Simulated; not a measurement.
# Calculated records

```
LiWO2 (built on the sites of a database entry of LiMoO2): relaxing the cell for 
1.0
     1.37560    0.79420    5.41985
    -1.37560    0.79420    5.41985
     0.00000   -1.58841    5.41985
Li W O
1 1 2
Direct
  0.50000 0.50000 0.50000
  0.00000 0.00000 0.00000
  0.24612 0.24612 0.24612
  0.75388 0.75388 0.75388
# method: DFT PBEsol, scalar-relativistic, plane waves, norm-conserving pseudopotentials
# program: unnamed code
# settings of one run: cutoff 1142.88 eV, 18×18×18 k-mesh, Methfessel-Paxton occupations, smearing width 0.2 eV
# cost: 4 runs, 1.8 min in all on 8 threads of Intel Xeon Platinum 8375C at 2.90GHz (Ice Lake), shared host (the runs of this entry)
# notes: The structure was built from a prototype and need not be the compound’s stable phase. This run has no spin polarisation although its electron count is odd. Spin-orbit coupling is left out, which can matter for the heavy elements here. The starting cell was built on a prototype and not taken from a measurement, so the phase need not exist.
# space group after relaxation (within 0.01 Å): R-3m
# lattice constant a: 2.751 Å
# lattice constant b: 2.751 Å
# lattice constant c: 16.260 Å
# volume per atom: 8.88 Å³
```

[Logs are printed without paths, hosts, clocks, repeated set-up lines and the standing remarks that a program may print on its own settings, such as how far it seeks lower states.]

[Hosts, paths, dates, database ids (printed as entryN), source tags and the programs' standing remarks are cut or masked in the printed files.]
